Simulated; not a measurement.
**Amorphous SiCO: valence band and core levels**

Aim: make a small model of amorphous SiCO and see how disorder spreads its core levels and valence spectrum.

Program: an electronic-structure code. Level of theory: DFT, PBEsol, plane-wave PAW, default files, scalar-relativistic. Results are calculated unless marked as measured.

### 1. The starting structure

The cell holds 30 atoms: 10 Si, 10 O and 10 C. Cell: a = 7.509 Å, b = 7.509 Å, c = 7.509 Å, α = 90.0°, β = 90.0°, γ = 90.0°. How the cell was made: glass; density 2.2 g/cm³; hottest run set to 3500 K; random start, relaxed, three short dynamics runs, relaxed.

### 2. Dynamics at 3500 K

A short run with the thermostat set to 3500 K, starting from rest and too brief to equilibrate, lets the random network rearrange; the cutoff and mesh are cut down, since only a plausible structure is wanted.

Contents of input.yaml:

```yaml
crystal:
  lattice:
    - [7.5090830355, 0.0, 0.0]
    - [0.0, 7.5090830355, 0.0]
    - [0.0, 0.0, 7.5090830355]
  atoms:
    - { symbol: Si, position: [0.88873008, 0.52715691, 1.12177625] }
    - { symbol: Si, position: [0.14667064, 0.48470992, 0.44604767] }
    - { symbol: Si, position: [0.7779637, 0.10537012, 0.79926803] }
    - { symbol: Si, position: [0.49423145, 0.99615439, 0.46598739] }
    - { symbol: Si, position: [0.26319645, 0.85609414, 0.89433064] }
    - { symbol: Si, position: [0.34483571, 0.6914, 0.56995548] }
    - { symbol: Si, position: [0.55349501, 0.39435787, 0.56174089] }
    - { symbol: Si, position: [0.0826274, 0.19817173, 1.11952351] }
    - { symbol: Si, position: [-0.02307712, 0.96546209, 0.50430698] }
    - { symbol: Si, position: [0.75212313, 0.22936822, 0.32771059] }
    - { symbol: O, position: [0.34478591, 0.84899487, 0.40956465] }
    - { symbol: O, position: [0.46390911, 0.41848652, 0.78461031] }
    - { symbol: O, position: [0.04864802, 0.39508672, 1.03000965] }
    - { symbol: O, position: [0.8163026, 0.16908682, -0.00019137] }
    - { symbol: O, position: [1.00312341, 0.57653551, 0.31409108] }
    - { symbol: O, position: [0.37885691, 0.09158455, 0.64958571] }
    - { symbol: O, position: [0.54436367, 0.60271287, 0.50458105] }
    - { symbol: O, position: [0.61898237, 0.04906857, 0.29473252] }
    - { symbol: O, position: [0.05337469, 0.33959153, 0.57938366] }
    - { symbol: O, position: [0.34887669, 0.63961724, 0.949684] }
    - { symbol: C, position: [0.74175821, 0.2626872, 0.61235053] }
    - { symbol: C, position: [0.26795389, 0.27896216, 0.27260146] }
    - { symbol: C, position: [0.3833773, 0.56847567, 0.79693339] }
    - { symbol: C, position: [0.14432574, 0.96089842, 1.09226985] }
    - { symbol: C, position: [0.04531685, 0.98350917, 0.24618012] }
    - { symbol: C, position: [0.9183016, 0.21804833, 0.53928569] }
    - { symbol: C, position: [0.80424986, 0.8971684, 0.67685242] }
    - { symbol: C, position: [0.45347774, 0.96236437, 0.7640379] }
    - { symbol: C, position: [0.61675959, 0.90662788, 0.65989069] }
    - { symbol: C, position: [0.37587133, 0.31976354, 0.39685591] }
kpoints:
  mp_grid: { grid: [1, 1, 1] }
scf:
  occupations: { method: fermi_dirac, width: 0.1 }
  n_extra_bands: 21
hamiltonian:
  xc: pbesol
  pseudopotentials: { kind: paw }
output:
  forces: true
basis:
  ecutwfc: 320
md:
  timestep: 1.5
  n_steps: 150
  ensemble: nvt_langevin
  temperature: 3500
  seed: 0
```

On the command line:

```console
dft run input.yaml --threads 8 --pin off --max-ram 40960MiB --backend cuda --events-out ev --progress --plain --runs-dir out
```

Numbers of over 12 decimals in the logs are rounded to 6 here.

The program printed:

```text
Warning: md: disabling space-group detection — thermal motion breaks the input geometry's symmetry, so no spatial operation reduces the k-mesh or symmetrises the density; time reversal is kept, so that k and −k are solved as one point where they differ and the mesh holds both, and exact exchange and, on two spinor components, a DFT+U term hold to it where the run has them: on two components no moment then forms, and  [...]
Warning: basis.ecutwfc = 320 eV is below the records' recommended 420 eV, and the density's cutoff is lower with it unless basis.ecutrho_ratio is high enough to keep the records' density cutoff: compare with a run at a higher cutoff
scf.n_extra_bands = 21 over 70 filled bands (N_el = 140.0): the run solves 91 bands
Engine: dft, aarch64-unknown-linux-gnu
Pseudopotentials: kind: paw
Pseudopotential: Si, paw, valence charge 4, recommended cutoff 420 eV (normal), Si.paw
Pseudopotential: O, paw, valence charge 6, recommended cutoff 420 eV (normal), O.paw
Pseudopotential: C, paw, valence charge 4, recommended cutoff 420 eV (normal), C.paw
Functional definition: PBEsol
  exchange = pbesol_x
  correlation = pbesol_c
[...]
Crystal: 30 atoms, lattice volume = 423.410 Å³
Basis set: ecut = 320 eV, 5449 PW (Γ), exchange–correlation on 90×90×90 points (8 copies of the dense FFT grid, shifted against one another)
Bands: 91, of which v1, the nominal top of the filled ones, is band 70 counted from 1 (69 counted from 0)
Symmetry: 1 space group operations
k-points: 1
Non-local potential: Si, projectors of the file, l = 0: 2, l = 1: 2, l = 2: 2
Non-local potential: O, projectors of the file, l = 0: 2, l = 1: 2, l = 2: 1
Non-local potential: C, projectors of the file, l = 0: 2, l = 1: 2, l = 2: 1
PAW form: soft (Blöchl's): semilocal exchange-correlation on the pseudo side does not see the compensation charge
PAW frozen core: Si, regenerated for the run's functional, and the local potential with it (the file was generated under x = pbe(κ = 0.804, μ = 0.219515), c = pbe(β = 0.066725))
PAW frozen core: O, regenerated for the run's functional, and the local potential with it (the file was generated under x = pbe(κ = 0.804, μ = 0.219515), c = pbe(β = 0.066725))
PAW frozen core: C, regenerated for the run's functional, and the local potential with it (the file was generated under x = pbe(κ = 0.804, μ = 0.219515), c = pbe(β = 0.066725))
PAW one-centre angular grid: Si, 110 points (default); XC on 64 Gauss nodes
PAW one-centre angular grid: O, 110 points (default); XC on 64 Gauss nodes
PAW one-centre angular grid: C, 110 points (default); XC on 64 Gauss nodes
Initial density: superposition of atomic densities (neutral atoms: chi_scale 0, normalization atom), corrected by the library's trained network
Initial wavefunctions: pseudopotential atomic-orbital guess
[...]
Functional: x = pbesol(κ = 0.804, μ = 0.123457), c = pbesol(β = 0.046)
SCF iter   1: F=—  HF=-14272.844536 eV  |F-HF|=—  |Δ(HF+E_count)|=         —  Δρ=1.94e-2  dr2=1.27e0  ethr=1.77e-3  ⟨swp⟩=7.0  Hψ=438  notcnv=0  defer=3
preconditioner: auto → Resta (q_TF=auto, 2.269 Å⁻¹)  ε∞=4.4  [insulator: Δε(μ)=1.620 eV  Ē_g=11.574 eV  σ=0.100 eV  W_gap=1.00  n_scr=80 (ndim 8)  ℏωp=21.2 eV  f_vac=0.134  D(μ)=0.01/eV (n_scr^D=0)  ε∞_Penn≈4.4]
SCF iter   2: F=—  HF=-14272.548412 eV  |F-HF|=—  |Δ(HF+E_count)|=   2.96e-1  Δρ=7.18e-3  dr2=1.81e-1  ethr=9.04e-4  ⟨swp⟩=3.0  Hψ=172  notcnv=0  defer=4
[...]
SCF iter  12: F=-14272.520777 eV  HF=-14272.520777 eV  |F-HF|=2.43e-9  |Δ(HF+E_count)|=   4.82e-8  Δρ=1.68e-6  dr2=1.49e-8  ethr=2.14e-11  ⟨swp⟩=5.0  Hψ=292  notcnv=0
SCF 1 converged in 12 iterations: F = -14272.520777 eV  dr2 = 1.49e-8
[...]
md step     0: t =     0.00 fs  T =     0.0 K  F+E_penalty+E_count = -14272.52077681 eV  E_kin = 0.000000 eV  (12 SCF iters)
[...]
md step     2: t =     3.00 fs  T =   228.1 K  F+E_penalty+E_count = -14272.48886456 eV  E_kin = 0.884649 eV  (8 SCF iters)
[...]
md step     4: t =     6.00 fs  T =   365.5 K  F+E_penalty+E_count = -14272.32745597 eV  E_kin = 1.417412 eV  (9 SCF iters)
[... from here on, the SCF cycles and remarks between the steps are left out ...]
md step     6: t =     9.00 fs  T =   521.7 K  F+E_penalty+E_count = -14272.04036678 eV  E_kin = 2.022999 eV  (8 SCF iters)
md step     8: t =    12.00 fs  T =   573.4 K  F+E_penalty+E_count = -14271.62900027 eV  E_kin = 2.223344 eV  (8 SCF iters)
md step    10: t =    15.00 fs  T =   719.6 K  F+E_penalty+E_count = -14271.12354386 eV  E_kin = 2.790476 eV  (10 SCF iters)
md step    12: t =    18.00 fs  T =   627.3 K  F+E_penalty+E_count = -14270.59601103 eV  E_kin = 2.432480 eV  (8 SCF iters)
md step    14: t =    21.00 fs  T =   732.6 K  F+E_penalty+E_count = -14270.28844214 eV  E_kin = 2.840739 eV  (8 SCF iters)
md step    16: t =    24.00 fs  T =   943.9 K  F+E_penalty+E_count = -14270.08193969 eV  E_kin = 3.660387 eV  (8 SCF iters)
md step    18: t =    27.00 fs  T =  1155.5 K  F+E_penalty+E_count = -14269.94430838 eV  E_kin = 4.480839 eV  (8 SCF iters)
md step    20: t =    30.00 fs  T =  1111.4 K  F+E_penalty+E_count = -14269.58682825 eV  E_kin = 4.309910 eV  (10 SCF iters)
md step    22: t =    33.00 fs  T =  1010.3 K  F+E_penalty+E_count = -14268.85057417 eV  E_kin = 3.917898 eV  (8 SCF iters)
md step    24: t =    36.00 fs  T =   871.2 K  F+E_penalty+E_count = -14268.44768788 eV  E_kin = 3.378212 eV  (8 SCF iters)
md step    26: t =    39.00 fs  T =  1114.1 K  F+E_penalty+E_count = -14268.97825650 eV  E_kin = 4.320409 eV  (8 SCF iters)
md step    28: t =    42.00 fs  T =  1461.2 K  F+E_penalty+E_count = -14269.46675004 eV  E_kin = 5.666096 eV  (9 SCF iters)
md step    30: t =    45.00 fs  T =  1375.9 K  F+E_penalty+E_count = -14269.40753649 eV  E_kin = 5.335284 eV  (10 SCF iters)
md step    31: t =    46.50 fs  T =  1462.2 K  F+E_penalty+E_count = -14269.13216530 eV  E_kin = 5.670168 eV  (8 SCF iters)
md step    32: t =    48.00 fs  T =  1389.6 K  F+E_penalty+E_count = -14268.77627140 eV  E_kin = 5.388409 eV  (8 SCF iters)
md step    33: t =    49.50 fs  T =  1367.2 K  F+E_penalty+E_count = -14268.49712529 eV  E_kin = 5.301752 eV  (8 SCF iters)
md step    34: t =    51.00 fs  T =  1362.2 K  F+E_penalty+E_count = -14268.30439863 eV  E_kin = 5.282243 eV  (8 SCF iters)
md step    35: t =    52.50 fs  T =  1464.3 K  F+E_penalty+E_count = -14268.14321964 eV  E_kin = 5.678376 eV  (8 SCF iters)
md step    36: t =    54.00 fs  T =  1574.4 K  F+E_penalty+E_count = -14267.99495730 eV  E_kin = 6.105281 eV  (8 SCF iters)
md step    37: t =    55.50 fs  T =  1495.5 K  F+E_penalty+E_count = -14267.78777493 eV  E_kin = 5.799157 eV  (8 SCF iters)
md step    38: t =    57.00 fs  T =  1451.3 K  F+E_penalty+E_count = -14267.47580153 eV  E_kin = 5.627820 eV  (9 SCF iters)
md step    39: t =    58.50 fs  T =  1358.0 K  F+E_penalty+E_count = -14267.06999174 eV  E_kin = 5.266070 eV  (8 SCF iters)
md step    40: t =    60.00 fs  T =  1451.9 K  F+E_penalty+E_count = -14266.65410265 eV  E_kin = 5.630101 eV  (11 SCF iters)
md step    41: t =    61.50 fs  T =  1563.2 K  F+E_penalty+E_count = -14266.33967450 eV  E_kin = 6.061667 eV  (8 SCF iters)
md step    42: t =    63.00 fs  T =  1583.9 K  F+E_penalty+E_count = -14266.21424077 eV  E_kin = 6.141992 eV  (8 SCF iters)
md step    43: t =    64.50 fs  T =  1685.1 K  F+E_penalty+E_count = -14266.21398286 eV  E_kin = 6.534439 eV  (8 SCF iters)
md step    44: t =    66.00 fs  T =  1608.9 K  F+E_penalty+E_count = -14266.17889535 eV  E_kin = 6.239034 eV  (8 SCF iters)
md step    45: t =    67.50 fs  T =  1464.9 K  F+E_penalty+E_count = -14266.07689965 eV  E_kin = 5.680747 eV  (8 SCF iters)
md step    46: t =    69.00 fs  T =  1438.5 K  F+E_penalty+E_count = -14265.86953654 eV  E_kin = 5.578086 eV  (8 SCF iters)
md step    47: t =    70.50 fs  T =  1430.3 K  F+E_penalty+E_count = -14265.52137647 eV  E_kin = 5.546548 eV  (8 SCF iters)
md step    48: t =    72.00 fs  T =  1462.7 K  F+E_penalty+E_count = -14265.18242710 eV  E_kin = 5.671950 eV  (8 SCF iters)
md step    49: t =    73.50 fs  T =  1431.9 K  F+E_penalty+E_count = -14264.96343066 eV  E_kin = 5.552504 eV  (8 SCF iters)
[...]
iter 1 solved again at ethr=1.10e-4 eV; its pass at ethr=3.10e-3 eV (dr2=1.54e-1 eV) is discarded
[...]
SCF iter  11: F=-14264.862242 eV  HF=-14264.862242 eV  |F-HF|=3.59e-9  |Δ(HF+E_count)|=   4.67e-8  Δρ=1.62e-6  dr2=1.58e-8  ethr=2.14e-11  ⟨swp⟩=4.0  Hψ=285  notcnv=0
SCF 51 converged in 11 iterations: F = -14264.862242 eV  dr2 = 1.58e-8
[...]
md step    50: t =    75.00 fs  T =  1545.2 K  F+E_penalty+E_count = -14264.86224231 eV  E_kin = 5.991971 eV  (11 SCF iters)
[...]
SCF iter   1: F=—  HF=-14264.948649 eV  |F-HF|=—  |Δ(HF+E_count)|=         —  Δρ=1.41e-3  dr2=6.69e-3  ethr=3.20e-5  ⟨swp⟩=4.0  Hψ=270  notcnv=0  defer=6
[...]
SCF iter   2: F=—  HF=-14264.946898 eV  |F-HF|=—  |Δ(HF+E_count)|=   1.75e-3  Δρ=6.06e-4  dr2=8.61e-4  ethr=4.78e-6  ⟨swp⟩=2.0  Hψ=162  notcnv=0  defer=6
SCF iter   3: F=—  HF=-14264.946615 eV  |F-HF|=—  |Δ(HF+E_count)|=   2.83e-4  Δρ=2.31e-4  dr2=1.55e-4  ethr=6.15e-7  ⟨swp⟩=2.0  Hψ=145  notcnv=0  defer=6
SCF iter   4: F=—  HF=-14264.946654 eV  |F-HF|=—  |Δ(HF+E_count)|=   3.93e-5  Δρ=6.76e-5  dr2=1.86e-5  ethr=1.11e-7  ⟨swp⟩=2.0  Hψ=154  notcnv=0  defer=6
SCF iter   5: F=—  HF=-14264.946704 eV  |F-HF|=—  |Δ(HF+E_count)|=   5.03e-5  Δρ=2.64e-5  dr2=3.86e-6  ethr=1.33e-8  ⟨swp⟩=2.0  Hψ=148  notcnv=0  defer=6
[...]
SCF iter   7: F=—  HF=-14264.946705 eV  |F-HF|=—  |Δ(HF+E_count)|=   1.02e-7  Δρ=4.80e-6  dr2=1.47e-7  ethr=8.62e-10  ⟨swp⟩=2.0  Hψ=152  notcnv=0  defer=6
SCF iter   8: F=—  HF=-14264.946705 eV  |F-HF|=—  |Δ(HF+E_count)|=   1.18e-7  Δρ=2.74e-6  dr2=4.24e-8  ethr=2.14e-11  ⟨swp⟩=5.0  Hψ=323  notcnv=0
SCF iter   9: F=-14264.946705 eV  HF=-14264.946705 eV  |F-HF|=1.19e-9  |Δ(HF+E_count
```

Wall time 22 s (1 × NVIDIA GB200 with 8 threads of Arm Neoverse V2, shared host); peak memory 1 GiB; 45 s of CPU time.

The column dr2 measures how far the density is from self-consistency, as an energy; F and HF (Harris–Foulkes) agree once it is small.

Rows from the run:

```
time (fs)  T (K)  potential (meV/atom)
      0.0      0                   0.0
     15.0    720                  46.6
     30.0   1111                  97.8
     45.0   1376                 103.8
     60.0   1452                 195.6
     75.0   1545                 255.3
     90.0   2244                 219.0
    105.0   2059                 274.9
    120.0   2169                 305.5
    135.0   2659                 247.2
    150.0   2384                 273.8
    165.0   2787                 217.4
    180.0   2143                 305.3
    195.0   2681                 327.5
    210.0   3217                 265.9
    225.0   2395                 336.2
```

Mean square displacement at the end: Si 0.64 Å², O 0.98 Å², C 0.56 Å².

Positions (Å) and forces (eV/Å) at 225.0 fs:

```xyz
30
Lattice="7.509 0.000 0.000 0.000 7.509 0.000 0.000 0.000 7.509" Properties=species:S:1:pos:R:3:forces:R:3 pbc="T T T"
Si    7.373    5.506    8.336    0.291    1.607   -1.299
Si    1.677    3.888    2.480    1.209    0.480    0.659
Si    6.351    1.741    5.861    1.423    2.568   -1.957
Si    4.366    8.243    2.782   -0.094   -0.487    1.152
Si    2.329    6.797    6.432    0.349    0.401    0.124
Si    3.537    5.450    3.756   -3.251    1.512   -1.894
Si    4.906    3.567    2.727   -0.123    1.031    0.672
Si    1.463    2.332    7.527   -3.935   -2.212   -2.159
Si    0.239    7.725    2.913    0.593   -2.652    3.609
Si    6.510    0.919    1.049   -0.143    1.184    1.305
O     3.090    6.966    2.767    2.190   -1.328    0.866
O     2.817    3.584    6.052    0.884   -0.762   -3.339
O     0.025    2.281    8.628    0.325    2.115   -3.810
O     5.742    0.889   -0.355   -0.030    0.135    0.877
O     7.989    4.983    2.220    0.490   -1.125    1.186
O     3.185    1.036    4.417   -1.463    1.647   -0.310
O     4.976    5.124    2.985    0.202    1.575    1.493
O     5.547   -0.226    1.898    0.582    1.416   -0.374
O     1.074    2.659    3.343   -2.866   -1.751    1.442
O     3.107    5.369    7.017    0.555    3.711   -0.291
C     6.032    2.390    2.814    4.104   -3.688    2.315
C     2.565    2.592    1.240    2.276    3.030    3.001
C     3.223    4.744    5.828   -0.668   -3.077    1.509
C     1.583    7.784    7.658   -2.293    1.595    2.053
C     0.587    7.552    1.194    0.978   -3.608   -3.356
C     7.277    1.921    3.313    0.828    3.432   -0.009
C     5.808    7.911    4.562    1.808   -0.940   -0.603
C     3.472    7.921    5.478    2.314   -0.090    0.228
C     4.956    7.857    5.529   -3.925   -1.792   -1.249
C     3.738    2.820    1.823   -2.608   -3.924   -1.838
```

The pair distribution g(r) has structure finer than the step of the table below, so its rows give means over 0.25 Å, whole bins alone (the curve runs from 0.0329 to 5.22 Å). Peaks (Å: height): Si–Si 2.530: 1.80, 3.055: 3.57, 3.187: 2.27, 4.566: 1.97; Si–O 1.675: 6.16, 2.792: 1.73, 3.581: 2.00, 4.632: 1.37; Si–C 1.741: 5.07, 2.201: 1.72, 2.333: 1.53, 2.990: 2.08; O–O 2.267: 2.25, 2.595: 2.09, 3.055: 1.51, 4.107: 1.29; O–C 1.347: 3.18, 2.595: 1.81, 2.858: 2.90, 3.318: 1.98.

From the last frames. The pair distribution g(r) by r; means over each step:

```
r (Å)  Si–Si    Si–O   Si–C    O–O     O–C
 1.00      0       0      0      0       0
 1.25      0       0      0      0    1.95
 1.50      0    1.72  0.176      0    1.04
 1.75      0    4.78   2.61      0  0.0249
 2.00      0   0.433   1.70  0.176   0.143
 2.25  0.318   0.467   1.10   1.11   0.788
 2.50  0.913  0.0928   1.22   1.42   0.972
 2.75  0.622   0.812   1.39   1.57    1.90
 3.00   1.99   0.655   1.49  0.826    1.26
 3.25   1.28    1.16  0.725  0.478    1.24
 3.50  0.642    1.46  0.725  0.575    1.25
 3.75  0.914    1.29  0.657  0.867    1.13
 4.00  0.712   0.819  0.751   1.16    1.18
 4.25   1.13    1.11  0.875  0.713   0.767
 4.50   1.20    1.08  0.920  0.672   0.992
 4.75   1.08   0.918   1.01  0.937   0.907
 5.00   1.21   0.972   1.00  0.982    1.04
```

Beyond half the shortest lattice vector, 3.8 Å, g(r) counts periodic images.

This step gave:

```
free energy             : -14262.4356 eV
energy at zero smearing : -14262.3667 eV
smearing term TS        : 0.1379 eV
Fermi energy            : 5.117 eV
gap by band count       : 0.4373 eV
symmetry operations     : 1
```

(Continued in part 2 of 6.)

[Logs are printed without paths, hosts, clocks, repeated set-up lines and the standing remarks that a program may print on its own settings, such as how far it seeks lower states.]

[Hosts, paths, dates, database ids (printed as entryN), source tags and the programs' standing remarks are cut or masked in the printed files.]

[Maps of the electrostatic potential energy from the program leave out the sawtooth potential of an applied field or a dipole correction, so their vacuum need not be flat; work functions include it.]
